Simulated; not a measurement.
# Phonon-limited resistivity of ZrZnCu in the AlB2 type

How good a conductor is ZrZnCu in the AlB2 type when only phonons scatter, and how much computing does the answer need?

Program: an electronic-structure code. Level of theory: DFT PBEsol, scalar-relativistic, plane waves, PAW. Results are calculated unless marked as measured.

This is a report of a sequence of runs, with most program output left out.

The structure was built from a prototype and need not be the compound's stable phase.

## (1) Starting point

Symmetry: P-6m2, No. 187, hexagonal system. The conventional cell has a = 3.806 Å, b = 3.806 Å, c = 3.996 Å, α = 90.00°, β = 90.00°, γ = 120.00°. Zr has 6 Zn at 2.97 Å and 6 Cu at 2.97 Å nearest. Nearest to Zn lie 3 Cu at 2.20 Å and 6 Zr at 2.97 Å. Nearest to Cu lie 3 Zn at 2.20 Å and 6 Zr at 2.97 Å. Farther neighbours are not listed.

Structure file:

```cif
data_structure
_symmetry_space_group_name_H-M 'P 1'
_symmetry_Int_Tables_number 1
_cell_length_a 3.8060
_cell_length_b 3.8060
_cell_length_c 3.9963
_cell_angle_alpha 90.000
_cell_angle_beta 90.000
_cell_angle_gamma 120.000
_cell_volume 50.13
loop_
_atom_site_label
_atom_site_type_symbol
_atom_site_fract_x
_atom_site_fract_y
_atom_site_fract_z
_atom_site_occupancy
Zr1 Zr 0.00000 0.00000 0.00000 1
Zn2 Zn 0.33333 0.66667 0.50000 1
Cu3 Cu 0.66667 0.33333 0.50000 1
```

## (2) Relaxing cell and atoms

Lattice constant and positions set the bands and the force constants, so the cell is relaxed first.

The input, input.yaml:

```yaml
crystal:
  lattice:
    - [3.80597, 0.0, 0.0]
    - [-1.90299, 3.29607, 0.0]
    - [0.0, 0.0, 3.99627]
  atoms:
    - { symbol: Zr, position: [0.0, 0.0, 0.0] }
    - { symbol: Zn, position: [0.33333333, 0.66666667, 0.5] }
    - { symbol: Cu, position: [0.66666667, 0.33333333, 0.5] }
kpoints:
  mp_grid: { grid: [9, 9, 8] }
hamiltonian:
  xc: pbesol
scf:
  occupations: { method: gaussian, width: 0.1 }
output:
  forces: true
  stress: true
  eigenvalues: true
relax:
  adjacent_minimum: "off"
  f_tol: 0.005
  max_steps: 80
  cell: { stress_tol: 0.05 }
```

Run with:

```sh
> dft run input.yaml --threads 4 --pin off --max-ram 10240MiB --backend cpu --events-out ev --progress --plain --runs-dir out
```

Elapsed: 43 s, on 4 threads of Arm Neoverse V1, shared host; peak memory 0.47 GiB.

Relaxation path:

```
step  energy less that of the first step (eV)  largest force component (eV/Å)  pressure (GPa)  volume (Å³)
   1                                   0.0000                          0.0000            2.80        50.13
   2                                  -0.2303                          0.0000            2.85        49.29
   3                                  -0.5067                          0.0000           -1.18        49.88
   4                                  -0.6729                          0.0000            2.04        48.01
   5                                  -0.8401                          0.0000            0.02        47.82
   6                                  -0.9189                          0.0000            0.95        46.59
   7                                  -0.9356                          0.0000            0.19        46.48
   8                                  -0.9208                          0.0000            0.78        45.38
   9                                  -0.9424                          0.0000           -0.13        46.32
  10                                  -0.9427                          0.0000            0.08        46.18
  11                                  -0.9427                          0.0000            0.00        46.22
 12*                                  -0.9636                          0.0000            0.82        46.22
  13                                  -0.9660                          0.0000            0.24        46.33
  14                                  -0.9664                          0.0000            0.01        46.35
 15*                                  -0.9664                          0.0000            0.00        46.35
```

Relaxation steps marked * repeat the geometry before them on a plane-wave basis chosen anew for their cell, so energy and pressure can jump there. Relaxation step 8 was tried and not accepted.

Forces are held to the 12 operations that the run works with; a distortion that breaks them can't arise in this run.

```
     cell as run  before  after   change
           a (Å)   3.806  4.339  +14.0 %
           b (Å)   3.806  4.339  +14.0 %
           c (Å)   3.996  2.843  -28.9 %
volume (Å³/atom)   16.71  15.45   -7.5 %
```

Final coordinates:

```
Zr Zn Cu
1.0
     4.33925    0.00000    0.00000
    -2.16963    3.75790    0.00000
     0.00000    0.00000    2.84257
Zr Zn Cu
1 1 1
Cartesian
  0.0000 0.0000 0.0000
  0.0000 2.5053 1.4213
  2.1696 1.2526 1.4213
```

Numbers from this step:

```yaml
pressure: 0.004787 GPa
volume_per_atom: 15.45 Å³
metallic_on_mesh: yes
gap_on_the_k_mesh: 0 eV
```

The largest force is now zero by symmetry and the largest stress component 0.046 GPa.

## (3) Tight relaxation

No force is left; the cell is relaxed once more with another smearing and tight thresholds.

The input, input.yaml:

```yaml
crystal:
  lattice:
    - [4.3392521731, 3.2912e-06, 0.0]
    - [-2.1696289368, 3.7579009697, 0.0]
    - [0.0, 0.0, 2.8425725504]
  atoms:
    - { symbol: Zr, position: [0.0, 0.0, 0.0] }
    - { symbol: Zn, position: [0.3333333333, 0.6666666667, 0.5] }
    - { symbol: Cu, position: [0.6666666667, 0.3333333333, 0.5] }
kpoints:
  mp_grid: { grid: [9, 9, 10] }
hamiltonian:
  xc: pbesol
scf:
  occupations: { method: methfessel_paxton, width: 0.2 }
output:
  forces: true
  stress: true
  eigenvalues: true
relax:
  adjacent_minimum: "off"
  f_tol: 0.001
  max_steps: 60
  cell: { stress_tol: 0.01 }
```

It took 13 s on 4 threads; peak memory 0.48 GiB.

The steps of the relaxation:

```
step  energy less that of the first step (eV)  largest force component (eV/Å)  pressure (GPa)  volume (Å³)
   1                                   0.0000                          0.0000           -0.36        46.35
   2                                  -0.0013                          0.0000            0.24        46.07
   3                                  -0.0017                          0.0000            0.05        46.09
   4                                  -0.0017                          0.0000            0.00        46.12
   5                                  -0.0016                          0.0000            0.00        46.12
```

The log counts 1 steps on a newly chosen plane-wave basis, not all of them marked here; energy and pressure can jump at such steps.

```
conventional cell, symmetrised  before  after  change
                         a (Å)   4.339  4.350  +0.3 %
                         b (Å)   4.339  4.350  +0.3 %
                         c (Å)   2.843  2.814  -1.0 %
              volume (Å³/atom)   15.45  15.37  -0.5 %
```

Final coordinates:

```xyz
3
Lattice="4.3502 0.0000 0.0000 -2.1751 3.7673 0.0000 0.0000 0.0000 2.8139" Properties=species:S:1:pos:R:3 pbc="T T T"
Zr    0.0000    0.0000    0.0000
Zn    0.0000    2.5116    1.4070
Cu    2.1751    1.2558    1.4070
```

Numbers from this step:

* pressure: -0.003975 GPa
* volume per atom: 15.37 Å³

The largest force is now zero by symmetry and the largest stress component 0.0084 GPa, small enough for phonons.

## (4) Lattice stability: q 2×2×2, k 4×4×6

Before any scattering is computed, the phonons show whether the structure is a minimum.

The input, input.yaml:

```yaml
crystal:
  lattice:
    - [4.3501500636, 3.2995e-06, 0.0]
    - [-2.1750778892, 3.7673388157, 0.0]
    - [0.0, 0.0, 2.8139142511]
  atoms:
    - { symbol: Zr, position: [0.0, 0.0, 0.0] }
    - { symbol: Zn, position: [0.3333333333, 0.6666666667, 0.5] }
    - { symbol: Cu, position: [0.6666666667, 0.3333333333, 0.5] }
kpoints:
  mp_grid: { grid: [4, 4, 6] }
hamiltonian:
  xc: pbesol
scf:
  occupations: { method: methfessel_paxton, width: 0.2 }
output:
  eigenvalues: true
phonons:
  method: dfpt
  qmesh: [2, 2, 2]
  temperatures: { t_max: 1000, t_step: 50 }
  qpath:
    path:
      - [[0.0, 0.0, 0.0], [0.5, 0.0, 0.0], [0.33333333, 0.33333333, 0.0], [0.0, 0.0, 0.0], [0.0, 0.0, 0.5], [0.5, 0.0, 0.5], [0.33333333, 0.33333333, 0.5], [0.0, 0.0, 0.5]]
      - [[0.5, 0.0, 0.5], [0.5, 0.0, 0.0]]
      - [[0.33333333, 0.33333333, 0.5], [0.33333333, 0.33333333, 0.0]]
    npoints: 10
```

Run time: 44 s. Hardware: 4 threads; peak memory 0.56 GiB.

Numbers from this step:

```yaml
zero_point_energy: 0.08456 eV/cell
share_of_imaginary_modes_in_the_plain_interpolation_between_solved_wavevectors: 0
highest_frequency_solved_or_plainly_interpolated: 257.6 cm⁻¹
debye_temperature_second_moment: 300 K
```

Solved on the 2×2×2 mesh alone; all other wavevectors are interpolated. The phonon branches at the labelled points (cm⁻¹):

```
    point  branch 1  branch 2  branch 3  branch 4  branch 5  branch 6  branch 7  branch 8  branch 9
        Γ         0         0         0       115       163       206       206       228       228
  halfway        63        70       106       114       153       168       175       230       242
        M       102       110       115       120       135       140       184       206       248
  halfway       104       104       112       124       132       138       192       212       241
        K        97       106       119       121       124       137       203       224       225
  halfway        72        76       113       120       149       163       167       234       239
        Γ         0         0         0       115       163       206       206       228       228
  halfway        64        64       100       119       185       185       209       223       223
        A       100       123       123       136       136       139       219       219       258
  halfway        77       100       113       136       148       150       210       221       254
        L        30        72       117       136       152       170       188       222       250
  halfway        26        59       124       137       149       175       189       214       252
        H        21        46       131       137       145       184       188       205       254
  halfway        70        89       117       136       150       152       208       218       253
        A       100       123       123       136       136       139       219       219       258
jump to L        30        72       117       136       152       170       188       222       250
  halfway        76        99       114       138       140       173       182       216       234
        M       102       110       115       120       135       140       184       206       248
jump to H        21        46       131       137       145       184       188       205       254
  halfway        66        90       122       135       136       183       192       207       231
        K        97       106       119       121       124       137       203       224       225
```

Lowest modes at the softest wavevector of the mesh. Modes at q = (0.500, 0.500, 0.500), with each element's share of the kinetic energy:

```
mode  frequency (cm⁻¹)  Zr %  Zn %  Cu %
   1              29.9    64    10    26
   2              71.6   100     0     0
   3             117.1     6    36    58
   4             136.4     0    46    54
   5             151.5    29    55    16
   6             170.3     7    68    25
```

Displacements in mode 1 (29.9 cm⁻¹), the largest set to 1, in the home cell:
```
Zr1  1.00 -0.58  0.00
Zn2  0.00  0.00 -0.53
Cu3  0.00  0.00  0.88
```

Displacements in mode 2 (71.6 cm⁻¹), the largest set to 1, in the home cell:
```
Zr1 0.58 1.00 0.00
Zn2 0.00 0.00 0.00
Cu3 0.00 0.00 0.00
```

Among the solved wavevectors the lowest mode, translations apart, is 29.9 cm⁻¹, so these are real on this k mesh.

## (5) Coupling and resistivity: q 2×2×2, k 4×4×6, scattering 8×8×8

A first run on coarse meshes.

Changes to input.yaml since step 4:

```diff
@@ -27 +27,6 @@
     npoints: 10
+  electrical_resistivity:
+    mesh: [8, 8, 8]
+    temperatures: [20.0, 50.0, 77.0, 100.0, 150.0, 200.0, 300.0, 400.0, 600.0, 800.0]
+  superconductivity: { mesh: [8, 8, 8], eliashberg_equations: false }
+  electron_occupations: "off"
```

Elapsed: 77 s, on 4 threads; peak memory 0.71 GiB; 4.8 min of CPU time.

Numbers from this step:

- resistivity at 300 K: 63.47 μΩ cm, mean of the axes
- coupling constant λ: 0.9096
- density of states at the Fermi level: 0.9284 states/eV a spin and cell
- log mean phonon energy ħω_log: 9.875 meV
- transport coupling constant λ_tr: 0.7659, 0.7659, 0.7482 (xx, yy, zz)
- Drude plasma energy: 3.138, 3.138, 6.627 eV (xx, yy, zz)
- resistivity times mean free path: 21.94, 21.94, 5.531 × 10⁻¹⁶ Ω m² (xx, yy, zz)
- second-moment phonon energy ħω₂: 14.36 meV

Phonon-limited, linearised Boltzmann equation on a 8x8x8 mesh. Resistivity against temperature; values in μΩ cm:

```
temperature (K)  along x  along z
             20    0.454   0.0618
             50     6.14     1.12
             77     14.4     2.91
            100     22.1     4.66
            150     38.8     8.48
            200     54.8     12.1
            300     85.6     19.2
            400      116     26.2
            600      174     40.3
            800      232     54.5
```

By its own test the run is not converged in the mesh. λ = 0.910 and 63.5 μΩ cm at 300 K. The run's own test puts 92 % between its two finest meshes on the component of the resistivity at 300 K that moves most, so it is not converged. By the run's own test λ moves by 50 % between its two finest scattering meshes.

## (6) Coupling and resistivity: q 3×3×2, k 6×6×8, scattering 8×8×12

The next rung changes the q mesh, which sets the reach of the force constants and couplings; the k mesh of the density and its response; the scattering mesh, which samples the Fermi surface.

input.yaml, the sections that differ from step 5:

```yaml
kpoints:
  mp_grid: { grid: [6, 6, 8] }
phonons:
  method: dfpt
  qmesh: [3, 3, 2]
  temperatures: { t_max: 1000, t_step: 50 }
  qpath:
    path:
      - [[0.0, 0.0, 0.0], [0.5, 0.0, 0.0], [0.33333333, 0.33333333, 0.0], [0.0, 0.0, 0.0], [0.0, 0.0, 0.5], [0.5, 0.0, 0.5], [0.33333333, 0.33333333, 0.5], [0.0, 0.0, 0.5]]
      - [[0.5, 0.0, 0.5], [0.5, 0.0, 0.0]]
      - [[0.33333333, 0.33333333, 0.5], [0.33333333, 0.33333333, 0.0]]
    npoints: 10
  electrical_resistivity:
    mesh: [8, 8, 12]
    temperatures: [20.0, 50.0, 77.0, 100.0, 150.0, 200.0, 300.0, 400.0, 600.0, 800.0]
  superconductivity: { mesh: [8, 8, 12] }
# crystal, hamiltonian, scf, output: as in step 5
```

Elapsed: 4.7 min, on 4 threads; peak memory 0.94 GiB.

Numbers from this step:

```
zero point energy                                 : 0.08648 eV/cell
highest frequency, solved or plainly interpolated : 244.7 cm⁻¹
Debye temperature (second moment)                 : 303 K
resistivity at 300 K                              : 48.13 μΩ cm, mean of the axes
coupling constant λ                               : 0.5406
density of states at the Fermi level              : 0.8403 states/eV a spin and cell
log mean phonon energy ħω_log                     : 15.4 meV
transport coupling constant λ_tr                  : 0.5407, 0.5407, 0.5715 (xx, yy, zz)
Drude plasma energy                               : 3.149, 3.149, 6.809 eV (xx, yy, zz)
resistivity times mean free path                  : 21.98, 21.98, 5.794 × 10⁻¹⁶ Ω m² (xx, yy, zz)
second-moment phonon energy ħω₂                   : 17.71 meV
```

Resistivity, by row:

```
T (K)  ρ_xx (μΩ cm)    ρ_yy    ρ_zz  ρ by Ziman's lowest order, mean  ρ by relaxation times, mean  within 2 % of the coarser mesh
   20        0.1424  0.1424  0.0151                           0.1763                        0.102                              no
   50         3.659   3.659  0.6028                            3.188                        2.616                              no
   77         9.906   9.906   1.885                            7.886                        7.141                              no
  100          15.9    15.9   3.211                            12.25                        11.51                              no
  150         28.83   28.83   6.103                             21.7                        20.96                              no
  200         41.26   41.26   8.827                            30.88                        30.03                              no
  300         65.24   65.24   13.93                            48.76                        47.47                              no
  400         88.86   88.86    18.8                            66.46                        64.59                              no
  600         136.3   136.3   28.22                            102.1                        98.88                              no
  800         184.3   184.3   37.41                              138                        133.4                              no
```

By its own test the run is not converged in the mesh. λ = 0.541 and 48.1 μΩ cm at 300 K, against 0.910 and 63.5 in the run with q 2×2×2, k 4×4×6, scattering 8×8×8 (-40.6 % and -24.2 %). The run's own test puts 110 % between its two finest meshes on the component of the resistivity at 300 K that moves most, more than that change.

## (7) Electron–phonon run: scattering mesh 18×18×20

The next rung changes the scattering mesh, which samples the Fermi surface.

Changes to input.yaml since step 6:

```diff
@@ -28,4 +28,4 @@
   electrical_resistivity:
-    mesh: [8, 8, 12]
+    mesh: [18, 18, 20]
     temperatures: [20.0, 50.0, 77.0, 100.0, 150.0, 200.0, 300.0, 400.0, 600.0, 800.0]
-  superconductivity: { mesh: [8, 8, 12] }
+  superconductivity: { mesh: [18, 18, 20] }
```

Elapsed: 6.9 min, on 4 threads; peak memory 2.1 GiB.

Numbers from this step:

```
resistivity at 300 K                 : 46.85 μΩ cm, mean of the axes
coupling constant λ                  : 0.5244
density of states at the Fermi level : 0.8372 states/eV a spin and cell
log mean phonon energy ħω_log        : 15.33 meV
transport coupling constant λ_tr     : 0.519, 0.519, 0.565 (xx, yy, zz)
Drude plasma energy                  : 3.079, 3.079, 6.722 eV (xx, yy, zz)
resistivity times mean free path     : 23.08, 23.08, 5.81 × 10⁻¹⁶ Ω m² (xx, yy, zz)
second-moment phonon energy ħω₂      : 17.66 meV
```

By its own test the run is not converged in the mesh. λ = 0.524 and 46.9 μΩ cm at 300 K, against 0.541 and 48.1 in the run with q 3×3×2, k 6×6×8, scattering 8×8×12 (-3.0 % and -2.7 %). The run's own test puts 5 % between its two finest meshes on the component of the resistivity at 300 K that moves most, more than that change.

(Part 1 of 2 ends here.)

[Logs are printed without paths, hosts, clocks, repeated set-up lines and the standing remarks that a program may print on its own settings, such as how far it seeks lower states.]

[Hosts, paths, dates, database ids (printed as entryN), source tags and the programs' standing remarks are cut or masked in the printed files.]
